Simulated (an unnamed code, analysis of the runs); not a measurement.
# linear P chain: one bond drawn out, part 2 of 4

Wanted: the passage from contact to tunnelling in a linear P chain.

unnamed code; DFT RPBE, plane waves, PAW; relaxation of a chain's period (the session's first sound run).

So far. Step 2 (The relaxed wire): The cell's length comes to 2.108 Å with no moment. Step 3 (Bands of the perfect wire): At the computed energy nearest the Fermi level there are 3 channels a spin, and the thermal average gives 3.00 G₀.

### 4. Transmission between the leads, stretch of the bond -0.2 Å

This step: DFT RPBE, plane waves, PAW; transmission of a junction in a chain (unnamed code).

System of this step: linear P chain. The cell holds 15 atoms: 15 P. Cell: a = 7.500 Å, b = 7.500 Å, c = 31.422 Å, α = 90.0°, β = 90.0°, γ = 90.0°. Vacuum lies along a and b. The structure's axis is c.

The cell is now read as a scatterer between two semi-infinite leads, named by two sites one period apart. The scattering states in its self-consistent potential are matched to the leads' states at each energy. One point across is taken, as for a wire in vacuum.

input.yaml reads:

```yaml
crystal:
  lattice:
    - [7.5, 0.0, 0.0]
    - [0.0, 7.5, 0.0]
    - [0.0, 0.0, 31.4224904968]
  atoms:
    - { symbol: P, position: [0.5, 0.5, 0.0] }
    - { symbol: P, position: [0.5, 0.5, 0.067090991] }
    - { symbol: P, position: [0.5, 0.5, 0.134181982] }
    - { symbol: P, position: [0.5, 0.5, 0.201272974] }
    - { symbol: P, position: [0.5, 0.5, 0.268363965] }
    - { symbol: P, position: [0.5, 0.5, 0.335454956] }
    - { symbol: P, position: [0.5, 0.5, 0.402545947] }
    - { symbol: P, position: [0.5, 0.5, 0.46327207] }
    - { symbol: P, position: [0.5, 0.5, 0.530363062] }
    - { symbol: P, position: [0.5, 0.5, 0.597454053] }
    - { symbol: P, position: [0.5, 0.5, 0.664545044] }
    - { symbol: P, position: [0.5, 0.5, 0.731636035] }
    - { symbol: P, position: [0.5, 0.5, 0.798727026] }
    - { symbol: P, position: [0.5, 0.5, 0.865818018] }
    - { symbol: P, position: [0.5, 0.5, 0.932909009] }
kpoints:
  mp_grid: { grid: [1, 1, 4] }
scf:
  occupations: { method: fermi_dirac, width: 0.05 }
hamiltonian:
  xc: rpbe
output:
  transmission:
    e_range: [-2, 2]
    de: 0.035
    kmesh: [1, 1]
    reduced_basis: true
    leads: [[14, 0]]
  dos: { projected: true, e_range: [-4, 3] }
  write_potential: true
  write_density: true
  volumetric_format: npy
```

The run is started by

```
> dft run input.yaml --threads 4 --pin off --max-ram 8192MiB --backend cpu --events-out ev --progress --plain --runs-dir out
```

Numbers of over 12 decimals in the logs are rounded to 6 here.

The program printed:

```text
[...]
Crystal: 15 atoms, lattice volume = 1767.515 Å³
Basis set: ecut = 420 eV, 34561 PW (Γ)
Bands: 53, of which v1, the nominal top of the filled ones, is band 38 counted from 1 (37 counted from 0)
Symmetry: 16 space group operations
[...]
k-points: 3 of 4
[...]
SCF iter   1: F=—  HF=-11368.132681 eV  |F-HF|=—  |Δ(HF+E_count)|=         —  Δρ=1.70e-3  dr2=7.08e-2  ethr=1.77e-3  ⟨swp⟩=7.7  Hψ=813  notcnv=0  defer=1
[...]
SCF iter   8: F=-11368.270055 eV  HF=-11368.270055 eV  |F-HF|=1.24e-8  |Δ(HF+E_count)|=   4.40e-8  Δρ=6.80e-7  dr2=2.80e-8  ethr=1.33e-10  ⟨swp⟩=11.7  Hψ=583  notcnv=0
SCF 1 converged in 8 iterations: F = -11368.270055 eV  dr2 = 2.80e-8
[...]
transmission: 40 of 240 steps passed
transmission: 80 of 240 steps passed
[...]
transmission: 240 of 240 steps passed
WARN: The output density's exchange-correlation potential varies sharply where the density is thin. Do not read a vacuum level from v_tot or v_xc, or from such a field of the output density. On a cell that repeats whose density bears no net charge and no dipole along the vacuum's axis use v_es (v_loc + v_h of the components); under efield.dipole_correction with no amplitude use v_es + v_field, which holds any externa [...]
SCF converged after 8 iterations
Free energy (F): -11368.270055 eV
[...]
Internal energy: -11368.177179 eV  (E = F + TS)
E sigma→0 (E₀):  -11368.223617 eV
Entropy (-TS):   -0.092876 eV (-6.192 meV/atom)
Fermi energy:    -3.421221 eV
[...]
--- Band table (eV) ---
  k-point 0: bands = [... 34 lower, -4.0514, -3.9711, -3.9711, -2.8773, -2.8773, -2.8625, -2.7873, -2.7873, ... 11 higher]
  k-point 1: bands = [... 34 lower, -4.2685, -3.7375, -3.7375, -3.3616, -3.1494, -3.1494, -2.5035, -2.5035, ... 11 higher]
  k-point 2: bands = [... 34 lower, -4.0238, -3.8557, -3.4818, -3.4818, -3.4195, -3.4195, -2.2144, -2.2144, ... 11 higher]
--- Transmission ---
  basis      : 497 plane waves across, 40 finite elements along
  points     : 1, standing for a mesh of 1 x 1
[...]
crystal 0  : P1, at the sites [14, 0], period 2.1082 Å, over 31.62 Å; its Hamiltonian steps by up to 21.7 meV
[...]
filled         : 19.9 meV over the level at which it is neutral
    channels       : 3.000000e0 a spin
[...]
junction   : crystal 0 to crystal 0, -1.75 to 27.56 Å
    transmission   : 2.893196e0 a spin
    error estimate : 1.267236e-3 a spin from the reduction of the transverse basis, at the most 1.435450e-3 at -1.965000 eV
    conductance    : 3.9848e14 S/m² at 300 K (3.9847e14 on every other energy)
    error estimate : 0.0 % from the energy spacing and 0.0 % from band edges of the leads and from resonances (wavevectors taken as independent; lower de), 0.0 % from the reduction of the transverse basis, 0.0 % from the steps of its leads' Hamiltonians or their offsets (lay more layers), 0.0 % from the distance to neutral
    resistance     : 8.9647e-5 Ω µm² beyond half of each lead's own
```

The job ended after 17 s (4 threads of Intel Xeon Platinum 8488C (Sapphire Rapids), shared host; peak memory 2.2 GiB).

This step gave:

```yaml
energy_at_zero_smearing: -11368.2236 eV
transmission_at_the_energy_nearest_the_fermi_level_one_spin: 2.893
step_of_the_lead_s_hamiltonian: 21.7 meV
conductance_of_the_junction: 2.893 G₀
```

Transmission, one spin against energy, zero at the Fermi level:

| energy (eV) | transmission, one spin |
| --- | --- |
| -2.00 | 2.52 |
| -1.90 | 2.56 |
| -1.79 | 2.58 |
| -1.69 | 2.60 |
| -1.58 | 2.63 |
| -1.48 | 2.67 |
| -1.37 | 2.71 |
| -1.23 | 2.75 |
| -1.12 | 2.78 |
| -1.02 | 2.79 |
| -0.92 | 2.80 |
| -0.81 | 2.81 |
| -0.70 | 2.82 |
| -0.60 | 2.84 |
| -0.49 | 2.85 |
| -0.39 | 2.86 |
| -0.28 | 2.88 |
| -0.18 | 2.89 |
| -0.07 | 2.89 |
| -0.01 | 2.89 |
| 0.03 | 2.89 |
| 0.07 | 2.89 |
| 0.17 | 2.89 |
| 0.28 | 2.88 |
| 0.38 | 2.87 |
| 0.48 | 2.86 |
| 0.59 | 2.85 |
| 0.69 | 2.84 |
| 0.80 | 2.84 |
| 0.91 | 2.83 |
| 1.01 | 2.83 |
| 1.11 | 2.83 |
| 1.22 | 2.84 |
| 1.36 | 2.84 |
| 1.47 | 2.84 |
| 1.57 | 2.84 |
| 1.68 | 2.84 |
| 1.78 | 2.83 |
| 1.89 | 2.82 |
| 1.99 | 2.82 |

The open channels of the lead, one spin stays at 3 for energy from -2 to 1.99 eV.

Projected DOS an atom over height of the atomic layer and energy from the Fermi level. Layers: P P P P P P P P P P P P P P P (hydrogen named only where alone); broadened by a Gaussian of 0.15 eV, since few k-points sample the long cell.

Values in states/eV, 22 rows by 15 columns, each cell a mean:
```
0.30 0.40 0.52 0.41 0.31 0.40 0.40 0.31 0.41 0.52 0.40 0.30 0.42 0.51 0.42
0.63 0.44 0.47 0.62 0.54 0.41 0.41 0.54 0.62 0.47 0.44 0.63 0.56 0.40 0.56
0.67 0.35 0.51 0.66 0.45 0.45 0.45 0.45 0.66 0.51 0.35 0.67 0.60 0.31 0.60
0.49 0.40 0.42 0.50 0.41 0.38 0.38 0.41 0.50 0.42 0.40 0.49 0.46 0.39 0.46
0.50 0.71 0.40 0.57 0.67 0.40 0.40 0.67 0.57 0.40 0.71 0.50 0.43 0.73 0.43
0.58 0.71 0.48 0.66 0.64 0.49 0.49 0.64 0.66 0.48 0.71 0.58 0.51 0.74 0.51
0.41 0.53 0.51 0.43 0.61 0.38 0.38 0.61 0.43 0.51 0.53 0.41 0.60 0.39 0.60
0.45 0.69 0.57 0.57 0.67 0.49 0.49 0.67 0.57 0.57 0.69 0.45 0.76 0.42 0.76
0.73 0.53 0.73 0.51 0.77 0.47 0.47 0.77 0.51 0.73 0.53 0.73 0.54 0.71 0.54
0.84 0.41 0.81 0.43 0.81 0.45 0.45 0.81 0.43 0.81 0.41 0.84 0.41 0.83 0.41
0.69 0.70 0.81 0.56 0.91 0.53 0.53 0.91 0.56 0.81 0.70 0.69 0.81 0.60 0.81
0.63 0.85 0.78 0.61 0.98 0.54 0.54 0.98 0.61 0.78 0.85 0.63 0.96 0.53 0.96
0.76 1.05 0.54 0.91 0.95 0.52 0.52 0.95 0.91 0.54 1.05 0.76 0.65 1.06 0.65
1.06 0.94 0.66 1.22 1.02 0.54 0.54 1.02 1.22 0.66 0.94 1.06 0.86 0.96 0.86
1.22 0.84 1.15 1.61 1.02 0.61 0.61 1.02 1.61 1.15 0.84 1.22 1.24 1.05 1.24
1.45 1.67 2.02 1.76 0.90 0.64 0.64 0.90 1.76 2.02 1.67 1.45 1.59 1.75 1.59
1.91 1.93 1.69 1.19 0.76 1.06 1.06 0.76 1.19 1.69 1.93 1.91 1.83 1.82 1.83
0.61 0.59 0.57 0.67 1.21 3.00 3.00 1.21 0.67 0.57 0.59 0.61 0.61 0.61 0.61
0.17 0.20 0.26 0.38 0.72 1.65 1.65 0.72 0.38 0.26 0.20 0.17 0.15 0.14 0.15
0.13 0.16 0.18 0.20 0.23 0.27 0.27 0.23 0.20 0.18 0.16 0.13 0.12 0.11 0.12
0.18 0.17 0.16 0.15 0.14 0.12 0.12 0.14 0.15 0.16 0.17 0.18 0.19 0.19 0.19
0.37 0.34 0.31 0.27 0.24 0.20 0.20 0.24 0.27 0.31 0.34 0.37 0.39 0.39 0.39
```
Columns: height of the atomic layer (Å) from 2.11 to 31.4; rows upwards: energy from the Fermi level (eV) from -3.98 to 1.47.

By hand: the program gives 3.9848 × 10^14 S/m² over the cell's cross-section of 56.25 Å² = 5.625 × 10^-19 m², so one cell conducts 2.241 × 10^-4 S. Divided by G0 = 2e²/h = 7.748 × 10^-5 S this is 2.89 G0, a resistance of 4.46 kΩ.

The conductance is 2.89 G₀, with 3 channels a spin open in the lead. The lead's Hamiltonian steps by 21.7 meV, which the program lets pass, though it counts in the error estimate.

### 5. The open system, stretch of the bond 0.3 Å

The bond is now opened by 0.3 Å, the other bonds kept.

The cell differs from the one that the last finished run ended in (c 31.422 → 31.922 Å).

input.yaml, the sections that differ from step 4:

```yaml
crystal:
  lattice:
    - [7.5, 0.0, 0.0]
    - [0.0, 7.5, 0.0]
    - [0.0, 0.0, 31.9224904968]
  atoms:
    - { symbol: P, position: [0.5, 0.5, 0.0] }
    - { symbol: P, position: [0.5, 0.5, 0.066040149] }
    - { symbol: P, position: [0.5, 0.5, 0.132080298] }
    - { symbol: P, position: [0.5, 0.5, 0.198120447] }
    - { symbol: P, position: [0.5, 0.5, 0.264160597] }
    - { symbol: P, position: [0.5, 0.5, 0.330200746] }
    - { symbol: P, position: [0.5, 0.5, 0.396240895] }
    - { symbol: P, position: [0.5, 0.5, 0.471678807] }
    - { symbol: P, position: [0.5, 0.5, 0.537718956] }
    - { symbol: P, position: [0.5, 0.5, 0.603759105] }
    - { symbol: P, position: [0.5, 0.5, 0.669799254] }
    - { symbol: P, position: [0.5, 0.5, 0.735839403] }
    - { symbol: P, position: [0.5, 0.5, 0.801879553] }
    - { symbol: P, position: [0.5, 0.5, 0.867919702] }
    - { symbol: P, position: [0.5, 0.5, 0.933959851] }
# kpoints, scf, hamiltonian, output: as in step 4
```

The program printed:

```text
[...]
Crystal: 15 atoms, lattice volume = 1795.640 Å³
Basis set: ecut = 420 eV, 35195 PW (Γ)
Bands: 53, of which v1, the nominal top of the filled ones, is band 38 counted from 1 (37 counted from 0)
Symmetry: 16 space group operations
[...]
k-points: 3 of 4
[...]
SCF iter   1: F=—  HF=-11368.317567 eV  |F-HF|=—  |Δ(HF+E_count)|=         —  Δρ=2.19e-3  dr2=6.64e-1  ethr=1.77e-3  ⟨swp⟩=7.3  Hψ=807  notcnv=0  defer=1
[...]
SCF iter   8: F=-11368.418297 eV  HF=-11368.418297 eV  |F-HF|=6.11e-8  |Δ(HF+E_count)|=   3.16e-8  Δρ=1.50e-6  dr2=9.90e-8  ethr=1.33e-10  ⟨swp⟩=13.0  Hψ=697  notcnv=0
SCF 1 converged in 8 iterations: F = -11368.418297 eV  dr2 = 9.90e-8
[...]
transmission: 40 of 240 steps passed
transmission: 80 of 240 steps passed
[...]
transmission: 240 of 240 steps passed
[...]
SCF converged after 8 iterations
Free energy (F): -11368.418297 eV
[...]
Internal energy: -11368.334136 eV  (E = F + TS)
E sigma→0 (E₀):  -11368.376217 eV
Entropy (-TS):   -0.084161 eV (-5.611 meV/atom)
Fermi energy:    -3.493014 eV
[...]
--- Band table (eV) ---
  k-point 0: bands = [... 34 lower, -4.0573, -3.9237, -3.9237, -3.1146, -2.9338, -2.9338, -2.8639, -2.7867, ... 11 higher]
  k-point 1: bands = [... 34 lower, -4.2377, -3.7260, -3.7260, -3.5686, -3.1655, -3.1655, -2.5451, -2.5451, ... 11 higher]
  k-point 2: bands = [... 34 lower, -4.2654, -4.0143, -3.5057, -3.5057, -3.3996, -3.3996, -2.2996, -2.2996, ... 11 higher]
--- Transmission ---
  basis      : 497 plane waves across, 40 finite elements along
  points     : 1, standing for a mesh of 1 x 1
[...]
filled         : 30.2 meV under the level at which it is neutral
    channels       : 3.000000e0 a spin
[...]
junction   : crystal 0 to crystal 0, -1.75 to 28.06 Å
    transmission   : 2.714364e0 a spin
[...]
conductance    : 3.7380e14 S/m² at 300 K (3.7380e14 on every other energy)
[...]
resistance     : 2.5532e-4 Ω µm² beyond half of each lead's own
```

Wall time 17 s (4 threads); peak memory 2.2 GiB.

This step gave:

| Quantity | Value |
| --- | --- |
| energy at zero smearing | -11368.3762 eV |
| transmission at the energy nearest the Fermi level, one spin | 2.714 |
| step of the lead's Hamiltonian | 30.8 meV |
| conductance of the junction | 2.714 G₀ |

The transmission, one spin by energy, zero at the Fermi level:

| energy (eV) | transmission, one spin |
| --- | --- |
| -2.000 | 1.94 |
| -1.895 | 2.02 |
| -1.790 | 2.06 |
| -1.685 | 2.08 |
| -1.615 | 2.09 |
| -1.510 | 2.12 |
| -1.405 | 2.17 |
| -1.300 | 2.23 |
| -1.195 | 2.30 |
| -1.090 | 2.36 |
| -0.985 | 2.40 |
| -0.915 | 2.43 |
| -0.810 | 2.46 |
| -0.705 | 2.49 |
| -0.600 | 2.53 |
| -0.495 | 2.57 |
| -0.390 | 2.61 |
| -0.285 | 2.65 |
| -0.215 | 2.67 |
| -0.110 | 2.70 |
| -0.005 | 2.71 |
| 0.100 | 2.72 |
| 0.205 | 2.71 |
| 0.310 | 2.70 |
| 0.415 | 2.68 |
| 0.485 | 2.66 |
| 0.590 | 2.63 |
| 0.695 | 2.61 |
| 0.800 | 2.60 |
| 0.905 | 2.59 |
| 1.010 | 2.59 |
| 1.115 | 2.60 |
| 1.185 | 2.60 |
| 1.290 | 2.61 |
| 1.395 | 2.62 |
| 1.500 | 2.62 |
| 1.605 | 2.62 |
| 1.710 | 2.62 |
| 1.815 | 2.61 |
| 1.885 | 2.60 |

Projected DOS an atom over height of the atomic layer and energy from the Fermi level. Layers: P P P P P P P P P P P P P P P (hydrogen named only where alone); broadened by a Gaussian of 0.15 eV, since few k-points sample the long cell.

Ten even steps from '0' (0.06 states/eV) to '9' (2.21 states/eV), each cell a mean:
```
210121121012111
122122221221131
132122221231131
112112211211111
213213312312212
212223322212212
322313313223131
222213312222131
131313313131313
131313313131313
423324423324242
324224422423232
325134431523424
354254452453343
653485584356444
767994499767777
788752257887777
221100001122222
000000000000000
000000000000000
000000000000000
000000000000000
```
Columns: height of the atomic layer (Å) from 2.11 to 31.9 (not evenly spaced); rows upwards: energy from the Fermi level (eV) from -3.98 to 1.47.

The conductance is 2.71 G₀, with 3 channels a spin open in the lead. The conductance is 0.94 times that of the last run that gave one. The lead's Hamiltonian steps by 30.8 meV, which the program calls too much for a lead.

### 6. Landauer integrals

This step: Landauer integrals over the computed T(E), interpolated linearly between its energies (analysis of the runs above).

Conductance and thermopower are moments of T(E) over the thermal window; sliding the window along E stands for a gate that leaves T(E) rigid.

Numbers from this step:

| Item | Value |
| --- | --- |
| conductance at 300 K, interpolated from T(E) | 2.714 G₀ |
| thermopower at 300 K | -0.2534 μV/K |
| Lorenz number over L0 | 0.9981 |

T(E) held rigid; rough near sharp steps of T(E). Conductance at 300 K against shift of the leads' level:

| shift of the leads' level (eV) | conductance at 300 K (G₀) |
| --- | --- |
| -1.6 | 2.09 |
| -1.4 | 2.17 |
| -1.2 | 2.29 |
| -1.0 | 2.40 |
| -0.8 | 2.47 |
| -0.6 | 2.53 |
| -0.4 | 2.60 |
| -0.2 | 2.67 |
| 0.0 | 2.71 |
| 0.2 | 2.71 |
| 0.4 | 2.68 |
| 0.6 | 2.63 |
| 0.8 | 2.60 |
| 1.0 | 2.59 |
| 1.2 | 2.60 |
| 1.4 | 2.62 |
| 1.6 | 2.62 |

T(E) held rigid; rough near sharp steps of T(E). Table of thermopower at 300 K by shift of the leads' level:

| shift of the leads' level (eV) | thermopower at 300 K (μV/K) |
| --- | --- |
| -1.65 | -0.580 |
| -1.55 | -1.04 |
| -1.45 | -1.61 |
| -1.40 | -1.83 |
| -1.30 | -2.05 |
| -1.20 | -1.94 |
| -1.10 | -1.64 |
| -1.05 | -1.46 |
| -0.95 | -1.15 |
| -0.85 | -0.951 |
| -0.75 | -0.901 |
| -0.65 | -0.957 |
| -0.60 | -1.00 |
| -0.50 | -1.08 |
| -0.40 | -1.08 |
| -0.30 | -0.985 |
| -0.20 | -0.791 |
| -0.15 | -0.668 |
| -0.05 | -0.395 |
| 0.05 | -0.113 |
| 0.15 | 0.152 |
| 0.20 | 0.271 |
| 0.30 | 0.470 |
| 0.40 | 0.599 |
| 0.50 | 0.640 |
| 0.60 | 0.590 |
| 0.65 | 0.535 |
| 0.75 | 0.380 |
| 0.85 | 0.195 |
| 0.95 | 0.0171 |
| 1.05 | -0.122 |
| 1.10 | -0.171 |
| 1.20 | -0.221 |
| 1.30 | -0.209 |
| 1.40 | -0.145 |
| 1.45 | -0.0985 |
| 1.55 | 0.0112 |
| 1.65 | 0.128 |

The two levels move by half the bias each and T(E) is held rigid. The current from the zero-bias T(E) by bias:

| bias (V) | current from the zero-bias T(E) (μA) |
| --- | --- |
| 0.000 | 0 |
| 0.100 | 21.0 |
| 0.200 | 42.0 |
| 0.300 | 63.0 |
| 0.400 | 83.9 |
| 0.500 | 105 |
| 0.600 | 125 |
| 0.700 | 146 |
| 0.800 | 167 |
| 0.900 | 187 |
| 1.000 | 207 |
| 1.100 | 227 |
| 1.200 | 248 |
| 1.300 | 267 |
| 1.400 | 287 |
| 1.500 | 307 |
| 1.600 | 327 |
| 1.700 | 346 |
| 1.800 | 366 |
| 1.900 | 385 |
| 2.000 | 405 |

By hand, Mott's formula: S = −(π²k²T/3e) d ln T/dE, and π²k²T/3e = 7.33 μV/K × eV at 300 K. The computed T is 2.70 at -0.075 eV and 2.72 at +0.065 eV, so d ln T/dE ≈ 0.0365 per eV and S ≈ -0.268 μV/K, against -0.253 from the integrals.

The thermopower is -0.253 μV/K. The Lorenz ratio is 1.00, where the Wiedemann-Franz law gives 1. Moving the level by up to 0.1 eV either way gives -0.53 to 0.023 μV/K.

### 7. The open system, stretch of the bond 0.7 Å

This step: DFT RPBE, plane waves, PAW; transmission of a junction in a chain (unnamed code).

The bond is now opened by 0.7 Å, the other bonds kept.

The cell differs from the one that the last finished run ended in (c 31.922 → 32.322 Å).

input.yaml, the sections that differ from step 5:

```yaml
crystal:
  lattice:
    - [7.5, 0.0, 0.0]
    - [0.0, 7.5, 0.0]
    - [0.0, 0.0, 32.3224904968]
  atoms:
    - { symbol: P, position: [0.5, 0.5, 0.0] }
    - { symbol: P, position: [0.5, 0.5, 0.065222884] }
    - { symbol: P, position: [0.5, 0.5, 0.130445767] }
    - { symbol: P, position: [0.5, 0.5, 0.195668651] }
    - { symbol: P, position: [0.5, 0.5, 0.260891534] }
    - { symbol: P, position: [0.5, 0.5, 0.326114418] }
    - { symbol: P, position: [0.5, 0.5, 0.391337301] }
    - { symbol: P, position: [0.5, 0.5, 0.478216932] }
    - { symbol: P, position: [0.5, 0.5, 0.543439815] }
    - { symbol: P, position: [0.5, 0.5, 0.608662699] }
    - { symbol: P, position: [0.5, 0.5, 0.673885582] }
    - { symbol: P, position: [0.5, 0.5, 0.739108466] }
    - { symbol: P, position: [0.5, 0.5, 0.804331349] }
    - { symbol: P, position: [0.5, 0.5, 0.869554233] }
    - { symbol: P, position: [0.5, 0.5, 0.934777116] }
# kpoints, scf, hamiltonian, output: as in step 5
```

The program printed:

```text
[...]
Crystal: 15 atoms, lattice volume = 1818.140 Å³
Basis set: ecut = 420 eV, 35557 PW (Γ)
Bands: 53, of which v1, the nominal top of the filled ones, is band 38 counted from 1 (37 counted from 0)
Symmetry: 16 space group operations
[...]
k-points: 3 of 4
[...]
basis      : 497 plane waves across, 41 finite elements along
  points     : 1, standing for a mesh of 1 x 1
[...]
filled         : 74.1 meV under the level at which it is neutral
    channels       : 3.000000e0 a spin
[...]
junction   : crystal 0 to crystal 0, -1.75 to 28.46 Å
    transmission   : 1.634454e0 a spin
[...]
conductance    : 2.2505e14 S/m² at 300 K (2.2507e14 on every other energy)
[...]
resistance     : 2.0235e-3 Ω µm² beyond half of each lead's own
[key lines of the parts left out:]
SCF converged after 9 iterations
Free energy (F): -11368.209702 eV
Fermi energy:    -3.548252 eV
```

Elapsed: 19 s, on 4 threads; peak memory 2.2 GiB; 69 s of CPU time.

Table of transmission, one spin by energy, zero at the Fermi level:

| energy (eV) | transmission, one spin |
| --- | --- |
| -2.000 | 0.723 |
| -1.895 | 0.774 |
| -1.790 | 0.807 |
| -1.685 | 0.820 |
| -1.615 | 0.823 |
| -1.510 | 0.833 |
| -1.405 | 0.854 |
| -1.300 | 0.889 |
| -1.195 | 0.936 |
| -1.090 | 0.991 |
| -0.985 | 1.05 |
| -0.915 | 1.08 |
| -0.810 | 1.13 |
| -0.705 | 1.18 |
| -0.600 | 1.23 |
| -0.495 | 1.29 |
| -0.390 | 1.36 |
| -0.285 | 1.44 |
| -0.215 | 1.50 |
| -0.110 | 1.58 |
| -0.005 | 1.63 |
| 0.100 | 1.67 |
| 0.170 | 1.67 |
| 0.205 | 1.67 |
| 0.310 | 1.64 |
| 0.415 | 1.60 |
| 0.485 | 1.57 |
| 0.590 | 1.52 |
| 0.695 | 1.49 |
| 0.800 | 1.46 |
| 0.905 | 1.45 |
| 1.010 | 1.45 |
| 1.115 | 1.46 |
| 1.185 | 1.47 |
| 1.290 | 1.49 |
| 1.395 | 1.51 |
| 1.500 | 1.52 |
| 1.605 | 1.53 |
| 1.710 | 1.52 |
| 1.815 | 1.51 |
| 1.885 | 1.50 |

The conductance is 1.63 G₀, with 3 channels a spin open in the lead. The conductance is 0.60 times that of the last run that gave one. The lead's Hamiltonian steps by 49.4 meV, which the program calls too much for a lead.

(Continued in part 3 of 4.)

[Logs are printed without paths, hosts, clocks, repeated set-up lines and the standing remarks that a program may print on its own settings, such as how far it seeks lower states.]

[Hosts, paths, dates, database ids (printed as entryN), source tags and the programs' standing remarks are cut or masked in the printed files.]
